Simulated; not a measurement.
**1T-CaBr2 monolayer in a perpendicular field**

Aim: how the 1T-CaBr2 monolayer screens a field along its normal, and what the field does to its bands. A positive field points along +c.

Program: an electronic-structure code. Level of theory: plane-wave DFT, PBE-D3(BJ), built-in PAW. Results are calculated unless marked as measured.

### 1. The starting structure

The cell holds 3 atoms: 2 Br and 1 Ca. Cell: a = 4.270 Å, b = 4.270 Å, c = 37.024 Å, α = 90.0°, β = 90.0°, γ = 120.0°. Vacuum lies along c.

### 2. Relaxing the slab

The starting cell is a guess, so the in-plane lattice and the atoms are relaxed first, with the slab cut off from its images along the normal.

input.yaml

```yaml
crystal:
  lattice:
    - [4.27, 0.0, 0.0]
    - [-2.135, 3.6979284742, 0.0]
    - [0.0, 0.0, 37.0239250443]
  atoms:
    - { symbol: Br, position: [0.6666666667, 0.3333333333, 0.4591625545] }
    - { symbol: Ca, position: [0.0, 0.0, 0.5] }
    - { symbol: Br, position: [0.3333333333, 0.6666666667, 0.5408374455] }
  periodic: [true, true, false]
kpoints:
  mp_grid: { grid: [12, 12, 1] }
hamiltonian:
  xc: pbe
  dispersion: d3bj
scf:
  occupations: { method: fermi_dirac, width: 0.05 }
  convergence: { dr2_threshold: 1.0e-09 }
relax:
  f_tol: 0.004
  max_steps: 90
  cell: {}
output:
  write_potential: true
  write_density: true
  volumetric_format: npy
```

The run is started by

```bash
$ dft run input.yaml --threads 2 --pin off --max-ram 3072MiB --backend cpu --events-out ev --progress --plain --runs-dir out
```

Numbers of over 12 decimals in the logs are rounded to 6 here.

Log:

```text
Warning: relax.cell: scf.convergence.dr2_threshold = 1e-9 eV is looser than the 1.7686320008e-10 eV advised for a relaxation that steers and ends on the stress (1e-10 eV for each atom of the cell: 3, times the square of relax.cell.stress_2d_tol = 0.05 N/m over 13.0 Å (the atoms' height at the walk's start and 5 Å past either face), 3.839e-2 GPa, over a crystal's default 0.05). What an SCF threshold leaves in a stress goes as its square root, and in the free energy as the threshold itself, and one threshold admits the most on a small cell: [figures from the program's tests cut] Set scf.convergence.dr2_threshold to 1.7686320008e-10 eV or tighter. [rest of the remark cut]
Engine: dft, x86_64-unknown-linux-gnu
Pseudopotentials: kind: paw
Pseudopotential: Br, paw, valence charge 7, recommended cutoff 420 eV (normal), Br.paw
Pseudopotential: Ca, paw, valence charge 10, recommended cutoff 420 eV (normal), Ca.paw
Functional definition: PBE
  parameter kappa = 0.804
  parameter beta = 0.066725
  exchange = pbe_x(kappa = kappa, mu = beta*pi^2/3)
  correlation = pbe_c(beta = beta)
Crystal: 3 atoms, lattice volume = 584.613 Å³
Basis set: ecut = 420 eV, 11361 PW (Γ), exchange–correlation on 60×60×500 points (8 copies of the dense FFT grid, shifted against one another)
Bands: 16, of which v1, the nominal top of the filled ones, is band 12 counted from 1 (11 counted from 0)
Symmetry: 12 space group operations
Space group: P-3m1 (ITA 164), of the structure as read, at distance tolerance 8.4e-5 Å
k-points: 19 of 144
Non-local potential: Br, projectors of the file, l = 0: 2, l = 1: 2, l = 2: 2
Non-local potential: Ca, projectors of the file, l = 0: 3, l = 1: 2, l = 2: 2
PAW form: soft (Blöchl's): semilocal exchange-correlation on the pseudo side does not see the compensation charge
PAW one-centre angular grid: Br, 110 points (default); XC on 64 Gauss nodes
PAW one-centre angular grid: Ca, 110 points (default); XC on 64 Gauss nodes
Initial density: superposition of atomic densities (neutral atoms: chi_scale 0, normalization atom), corrected by the library's trained network
Initial wavefunctions: pseudopotential atomic-orbital guess
Functional: x = pbe(κ = 0.804, μ = 0.219515), c = pbe(β = 0.066725)
SCF iter   1: F=—  HF=-7389.923997 eV  |F-HF|=—  |Δ(HF+E_count)|=         —  Δρ=2.91e-4  dr2=8.83e-4  ethr=1.77e-3  ⟨swp⟩=22.8  Hψ=4173  notcnv=0
preconditioner: auto → Resta (q_TF=auto, 1.602 Å⁻¹)  ε∞=1.4  [insulator: Δε(μ)=5.042 eV  Ē_g=10.034 eV  σ=0.050 eV  W_gap=1.00  n_scr=18 (ndim 8)  ℏωp=6.1 eV  f_vac=0.809  D(μ)=0.00/eV (n_scr^D=0)  ε∞_Penn≈1.4  vacuum switching on, ρ_ref=7.3e-3 e/Å³]
SCF iter   2: F=—  HF=-7389.925974 eV  |F-HF|=—  |Δ(HF+E_count)|=   1.98e-3  Δρ=1.49e-4  dr2=1.44e-4  ethr=3.68e-6  ⟨swp⟩=3.2  Hψ=976  notcnv=0
SCF iter   3: F=—  HF=-7389.926080 eV  |F-HF|=—  |Δ(HF+E_count)|=   1.06e-4  Δρ=4.85e-5  dr2=1.50e-5  ethr=6.01e-7  ⟨swp⟩=2.0  Hψ=517  notcnv=0
SCF iter   4: F=—  HF=-7389.926126 eV  |F-HF|=—  |Δ(HF+E_count)|=   4.58e-5  Δρ=1.35e-5  dr2=1.31e-6  ethr=6.24e-8  ⟨swp⟩=2.9  Hψ=563  notcnv=0
SCF iter   5: F=—  HF=-7389.925907 eV  |F-HF|=—  |Δ(HF+E_count)|=   2.19e-4  Δρ=5.05e-6  dr2=2.98e-7  ethr=5.44e-9  ⟨swp⟩=2.4  Hψ=525  notcnv=0
SCF iter   6: F=—  HF=-7389.925908 eV  |F-HF|=—  |Δ(HF+E_count)|=   8.99e-8  Δρ=1.22e-6  dr2=6.28e-9  ethr=1.24e-9  ⟨swp⟩=3.2  Hψ=602  notcnv=0
SCF iter   7: F=-7389.925908 eV  HF=-7389.925908 eV  |F-HF|=8.84e-10  |Δ(HF+E_count)|=   2.11e-8  Δρ=2.76e-7  dr2=3.39e-10  ethr=4.17e-12  ⟨swp⟩=11.2  Hψ=2332  notcnv=0
SCF 1 converged in 7 iterations: F = -7389.925908 eV  dr2 = 3.39e-10
  greatest PAW one-centre occupation: 0.995 electrons in one spin orbital (limit 2), on the Ca atom at site 1 (counted from 0), in its partial waves of l = 0
relax step   1: F+E_penalty+E_count = -7389.92590760 eV  Δ(F+E_penalty+E_count) = +0.000e0 eV  max|allowed force component| = 1.680e-1 eV/Å  Δτ_max = 0.0000 Å  P = +0.009 N/m  Ω = 584.613 Å³  fix = [c, alpha, beta]  reactions: c +0.000 N/m  (7 SCF iters, accepted)
Crystal: 3 atoms, lattice volume = 578.238 Å³
Basis set: ecut = 420 eV, 11265 PW (Γ), exchange–correlation on 60×60×500 points (8 copies of the dense FFT grid, shifted against one another)
Initial density: handed on by an earlier stage of this run
Initial wavefunctions: those handed on with the density
iter 1 solved again at ethr=6.05e-5 eV; its pass at ethr=3.10e-3 eV (dr2=1.45e-2 eV) is discarded
SCF iter   1: F=—  HF=-7389.936886 eV  |F-HF|=—  |Δ(HF+E_count)|=         —  Δρ=8.59e-4  dr2=1.41e-2  ethr=6.05e-5  ⟨swp⟩=2.3  Hψ=3026  notcnv=0
preconditioner: auto → Resta (q_TF=auto, 1.605 Å⁻¹)  ε∞=1.4  [insulator: Δε(μ)=5.028 eV  Ē_g=10.011 eV  σ=0.050 eV  W_gap=1.00  n_scr=18 (ndim 8)  ℏωp=6.2 eV  f_vac=0.804  D(μ)=0.00/eV (n_scr^D=0)  ε∞_Penn≈1.4  vacuum switching on, ρ_ref=7.3e-3 e/Å³]
SCF iter   2: F=—  HF=-7389.933380 eV  |F-HF|=—  |Δ(HF+E_count)|=   3.51e-3  Δρ=3.80e-4  dr2=1.13e-3  ethr=5.87e-5  ⟨swp⟩=2.4  Hψ=528  notcnv=0
SCF iter   3: F=—  HF=-7389.933136 eV  |F-HF|=—  |Δ(HF+E_count)|=   2.44e-4  Δρ=1.78e-4  dr2=2.07e-4  ethr=4.72e-6  ⟨swp⟩=2.8  Hψ=508  notcnv=0
SCF iter   4: F=—  HF=-7389.933137 eV  |F-HF|=—  |Δ(HF+E_count)|=   1.76e-6  Δρ=5.74e-5  dr2=1.92e-5  ethr=8.62e-7  ⟨swp⟩=2.5  Hψ=530  notcnv=0
SCF iter   5: F=—  HF=-7389.933127 eV  |F-HF|=—  |Δ(HF+E_count)|=   1.07e-5  Δρ=9.83e-6  dr2=6.13e-7  ethr=8.02e-8  ⟨swp⟩=2.4  Hψ=513  notcnv=0
SCF iter   6: F=—  HF=-7389.932908 eV  |F-HF|=—  |Δ(HF+E_count)|=   2.19e-4  Δρ=1.27e-6  dr2=9.66e-9  ethr=2.55e-9  ⟨swp⟩=2.6  Hψ=554  notcnv=0
SCF iter   7: F=-7389.932908 eV  HF=-7389.932908 eV  |F-HF|=6.73e-10  |Δ(HF+E_count)|=   6.99e-9  Δρ=3.45e-7  dr2=4.24e-10  ethr=4.17e-12  ⟨swp⟩=11.7  Hψ=2440  notcnv=0
SCF 2 converged in 7 iterations: F = -7389.932908 eV  dr2 = 4.24e-10
relax step   2: F+E_penalty+E_count = -7389.93290809 eV  Δ(F+E_penalty+E_count) = -7.000e-3 eV  max|allowed force component| = 1.101e-1 eV/Å  Δτ_max = 0.0797 Å  P = -0.447 N/m  Ω = 578.238 Å³  energy of the carried Pulay correction = +5.892e-5 eV  fix = [c, alpha, beta]  reactions: c -0.000 N/m  (7 SCF iters, accepted)
Crystal: 3 atoms, lattice volume = 577.070 Å³
Basis set: ecut = 420 eV, 11253 PW (Γ), exchange–correlation on 60×60×500 points (8 copies of the dense FFT grid, shifted against one another)
iter 1 solved again at ethr=7.41e-6 eV; its pass at ethr=3.10e-3 eV (dr2=1.78e-3 eV) is discarded
SCF iter   1: F=—  HF=-7389.937026 eV  |F-HF|=—  |Δ(HF+E_count)|=         —  Δρ=2.82e-4  dr2=1.84e-3  ethr=7.41e-6  ⟨swp⟩=3.4  Hψ=2802  notcnv=0
preconditioner: auto → Resta (q_TF=auto, 1.606 Å⁻¹)  ε∞=1.4  [insulator: Δε(μ)=4.967 eV  Ē_g=9.959 eV  σ=0.050 eV  W_gap=1.00  n_scr=18 (ndim 8)  ℏωp=6.2 eV  f_vac=0.806  D(μ)=0.00/eV (n_scr^D=0)  ε∞_Penn≈1.4  vacuum switching on, ρ_ref=7.2e-3 e/Å³]
SCF iter   2: F=—  HF=-7389.936553 eV  |F-HF|=—  |Δ(HF+E_count)|=   4.74e-4  Δρ=1.22e-4  dr2=1.34e-4  ethr=7.41e-6  ⟨swp⟩=2.2  Hψ=453  notcnv=0
SCF iter   3: F=—  HF=-7389.936510 eV  |F-HF|=—  |Δ(HF+E_count)|=   4.28e-5  Δρ=5.12e-5  dr2=1.66e-5  ethr=5.60e-7  ⟨swp⟩=3.0  Hψ=514  notcnv=0
SCF iter   4: F=—  HF=-7389.936492 eV  |F-HF|=—  |Δ(HF+E_count)|=   1.83e-5  Δρ=1.04e-5  dr2=6.53e-7  ethr=6.91e-8  ⟨swp⟩=2.4  Hψ=513  notcnv=0
SCF iter   5: F=—  HF=-7389.936274 eV  |F-HF|=—  |Δ(HF+E_count)|=   2.17e-4  Δρ=2.34e-6  dr2=4.09e-8  ethr=2.72e-9  ⟨swp⟩=2.9  Hψ=683  notcnv=0
SCF iter   6: F=—  HF=-7389.936274 eV  |F-HF|=—  |Δ(HF+E_count)|=   1.17e-8  Δρ=4.96e-7  dr2=1.32e-9  ethr=1.70e-10  ⟨swp⟩=2.8  Hψ=568  notcnv=0
SCF iter   7: F=-7389.936274 eV  HF=-7389.936274 eV  |F-HF|=3.47e-10  |Δ(HF+E_count)|=   1.05e-9  Δρ=1.46e-7  dr2=1.52e-10  ethr=4.17e-12  ⟨swp⟩=10.2  Hψ=2129  notcnv=0
SCF 3 converged in 7 iterations: F = -7389.936274 eV  dr2 = 1.52e-10
relax step   3: F+E_penalty+E_count = -7389.93627448 eV  Δ(F+E_penalty+E_count) = -3.366e-3 eV  max|allowed force component| = 1.582e-2 eV/Å  Δτ_max = 0.0213 Å  P = -0.226 N/m  Ω = 577.070 Å³  energy of the carried Pulay correction = +6.978e-5 eV  fix = [c, alpha, beta]  reactions: c -0.000 N/m  (7 SCF iters, accepted)
[...]
relax step   4: F+E_penalty+E_count = -7389.93720218 eV  Δ(F+E_penalty+E_count) = -9.277e-4 eV  max|allowed force component| = 5.994e-3 eV/Å  Δτ_max = 0.0004 Å  P = -0.107 N/m  Ω = 573.862 Å³  energy of the carried Pulay correction = +9.974e-5 eV  fix = [c, alpha, beta]  reactions: c -0.000 N/m  (6 SCF iters, accepted)
[...]
relax step   5: F+E_penalty+E_count = -7389.93774611 eV  Δ(F+E_penalty+E_count) = -5.439e-4 eV  max|allowed force component| = 7.977e-3 eV/Å  Δτ_max = 0.0076 Å  P = +0.003 N/m  Ω = 569.351 Å³  energy of the carried Pulay correction = +1.421e-4 eV  fix = [c, alpha, beta]  reactions: c +0.000 N/m  (6 SCF iters, accepted)
[...]
relax step   6: F+E_penalty+E_count = -7389.93777241 eV  Δ(F+E_penalty+E_count) = -2.630e-5 eV  max|allowed force component| = 1.560e-3 eV/Å  Δτ_max = 0.0025 Å  P = +0.003 N/m  Ω = 568.787 Å³  energy of the carried Pulay correction = +1.475e-4 eV  fix = [c, alpha, beta]  reactions: c +0.000 N/m  (5 SCF iters, accepted)
Initial wavefunctions: pseudopotential atomic-orbital guess (no wavefunctions were taken with the density)
iter 1 solved again at ethr=1.31e-6 eV; its pass at ethr=3.10e-3 eV (dr2=3.14e-4 eV) is discarded
SCF iter   1: F=—  HF=-7389.937859 eV  |F-HF|=—  |Δ(HF+E_count)|=         —  Δρ=8.40e-6  dr2=5.34e-8  ethr=1.31e-6  ⟨swp⟩=5.3  Hψ=5133  notcnv=0
eigensolver tolerance schedule: the retry pair's looser diagonalisation over-reported the residual by 5878.08 of it (diagonalisation noise at an unbounded share of the residual, at the tolerance the schedule requests for it); recorded, not acted on — ethr = c·dr2/N_el stays at c = 1.0e-1
preconditioner: auto → Resta (q_TF=auto, 1.610 Å⁻¹)  ε∞=1.4  [insulator: Δε(μ)=4.955 eV  Ē_g=10.026 eV  σ=0.050 eV  W_gap=1.00  n_scr=18 (ndim 8)  ℏωp=6.2 eV  f_vac=0.805  D(μ)=0.00/eV (n_scr^D=0)  ε∞_Penn≈1.4  vacuum switching on, ρ_ref=7.3e-3 e/Å³]
SCF iter   2: F=—  HF=-7389.937615 eV  |F-HF|=—  |Δ(HF+E_count)|=   2.44e-4  Δρ=4.06e-6  dr2=1.30e-8  ethr=2.22e-10  ⟨swp⟩=4.7  Hψ=1022  notcnv=0
SCF iter   3: F=—  HF=-7389.937615 eV  |F-HF|=—  |Δ(HF+E_count)|=   3.68e-8  Δρ=7.76e-7  dr2=1.81e-9  ethr=5.42e-11  ⟨swp⟩=2.0  Hψ=532  notcnv=0
SCF iter   4: F=-7389.937615 eV  HF=-7389.937615 eV  |F-HF|=1.23e-10  |Δ(HF+E_count)|=  2.44e-10  Δρ=2.80e-7  dr2=2.22e-10  ethr=4.17e-12  ⟨swp⟩=15.8  Hψ=2609  notcnv=0
SCF 7 converged in 4 iterations: F = -7389.937615 eV  dr2 = 2.22e-10
relax step   7: F+E_penalty+E_count = -7389.93761470 eV  Δ(F+E_penalty+E_count) = +1.577e-4 eV  max|allowed force component| = 1.561e-3 eV/Å  Δτ_max = 0.0000 Å  P = +0.004 N/m  Ω = 568.787 Å³  fix = [c, alpha, beta]  reactions: c +0.000 N/m  stress off target by 3.96e-3 N/m on what of the cell is left free  SCF on the basis re-selected at this cell (its energy is not comparable with the rows above)  (4 SCF iters)
basis re-selected at this cell: Δ(F+E_penalty+E_count) = +1.577e-4 eV, ΔP = +0.001 N/m vs the last step (what re-selecting the basis moved, of the pressure what is left beyond the Pulay correction that the steps carried, after the strain that the cell walked since its last selection, with what the two solves' SCF thresholds leave and, on support functions, any second-order correction that the steps lacked; it is no m [...]
SCF converged after 4 iterations
Free energy (F): -7389.937615 eV
Harris-Foulkes:  -7389.937615 eV  (|F-HF|=1.23e-10)
Internal energy: -7389.937615 eV  (E = F + TS)
E sigma→0 (E₀):  -7389.937615 eV
Fermi energy:    -5.088249 eV
--- Per-component energies (eV) ---
  E_band       = -438.345221
  E_kinetic    = 545.455216
  E_local      = -27463.710306  (includes V_loc(G=0)·N_el)
  E_nonlocal   = 204.143743
  E_hartree    = 13371.546034
  E_xc         = -667.337938
  E_vxc        = -379.658786  (∫ρ·V_xc dr)
  E_paw        = -5351.566021  (= ΣΔE_a)
  E_vpaw       = -87.667482  (= ΣTr[D̂ρ^β])
  E_aug_tail   = -0.000006  (compensation charges beyond the density's cutoff)
  E_ewald      = 11972.054130
  E_disp       = -0.522466  (pairwise vdW)
  E_smearing   = -0.000000  (= −TS)
  E_closure    = -0.000000  (closes the sum)
  Σ components = -7389.937615   (vs F -7389.937615, Δ=0.00e0)
--- Forces (eV/Å), atoms counted from 1 ---
  atom   1  Br    -0.00000000     0.00000000    -0.00156120
  atom   2  Ca    -0.00000000     0.00000000     0.00000000
  atom   3  Br    -0.00000000    -0.00000000     0.00156120
  max |Σ_I F_I| component: 9.25e-18 eV/Å
--- 2D stress c σ (N/m, compression-positive) ---
        0.003961       0.000000       0.000000
        0.000000       0.003961       0.000000
        0.000000       0.000000       0.000000
  P = ½ c Tr σ = 0.0040 N/m
--- Band table (eV; the first three rows and the last of 19) ---
  k-point 0: bands = [... 8 lower, -8.2861, -7.7808, -7.5828, -7.5828, -2.2353, -1.8378, -1.8378, -1.4718]
  k-point 1: bands = [... 8 lower, -8.2857, -7.7298, -7.7147, -7.6210, -2.0628, -1.8750 (-1.8750°), -1.7632, -1.4582]
  k-point 2: bands = [... 8 lower, -8.2840, -8.0650, -7.7222, -7.6524, -2.1210, -1.5628, -1.4798, -1.4022]
  k-point 18: bands = [... 8 lower, -8.9981, -8.3725, -8.1345, -8.1345, -1.5242, -1.3888, -1.3888, -0.3001]
  ° read free of the cell's end (the report's vacuum.weakly_bound_levels)
--- Relaxed structure (6 steps of the walk, 6 accepted, 1 SCFs on fresh bases) ---
  F+E_penalty+E_count = -7389.93761470 eV   max|allowed force component| = 1.561e-3 eV/Å   (the final SCF, on the basis selected at the relaxed cell)
  cell:  # Å, volume = 568.7872 Å³
    - [4.211806, 0.0, 0]
    - [-2.105903, 3.647531, 0]
    - [0, 0, 37.0239250443]
  atoms:
    - { symbol: Br, position: [0.666667, 0.333333, 0.457300] }
    - { symbol: Ca, position: [0, 0, 0.5] }
    - { symbol: Br, position: [0.333333, 0.666667, 0.542700] }
```

Elapsed: 20 s, on 2 threads of Intel Xeon 6975P-C (Granite Rapids), shared host; peak memory 0.77 GiB.

The steps of the relaxation:

```csv
step,energy less that of the first step (eV),largest force component (eV/Å),volume (Å³)
1,0.0000,0.1680,584.61
2,-0.0070,0.1101,578.24
3,-0.0104,0.0158,577.07
4,-0.0113,0.0060,573.86
5,-0.0118,0.0080,569.35
6,-0.0119,0.0016,568.79
7*,-0.0117,0.0016,568.79
```

Relaxation steps marked * repeat the geometry before them on a plane-wave basis chosen anew for their cell, so energy and pressure can jump there.

The run keeps the 12 symmetry operations that it works with, so distortions that break them were not tested.

```csv
cell as run,before,after,change
a (Å),4.270,4.212,-1.4 %
b (Å),4.270,4.212,-1.4 %
```

The atoms that moved most (Å, along periodic axes as changes of fractional coordinates times the final cell, across vacuum about the mean position):

```csv
atom,dx,dy,dz,length
Br3,0.000,0.000,0.069,0.069
Br1,0.000,0.000,-0.069,0.069
```

The relaxed structure:

```xyz
3
Lattice="4.2118 0.0000 0.0000 -2.1059 3.6475 0.0000 0.0000 0.0000 37.0239" Properties=species:S:1:pos:R:3
Br    2.1059    1.2158   16.9310
Ca    0.0000    0.0000   18.5120
Br    0.0000    2.4317   20.0929
```

This step gave:

* gap on the k-mesh: 4.955 eV

The lattice constant a goes from 4.270 to 4.212 Å.

[end of part 1 of 2]

[Logs are printed without paths, hosts, clocks, repeated set-up lines and the standing remarks that a program may print on its own settings, such as how far it seeks lower states.]

[Hosts, paths, dates, database ids (printed as entryN), source tags and the programs' standing remarks are cut or masked in the printed files.]

[Maps of the electrostatic potential energy from the program leave out the sawtooth potential of an applied field or a dipole correction, so their vacuum need not be flat; planar profiles and work functions include it.]
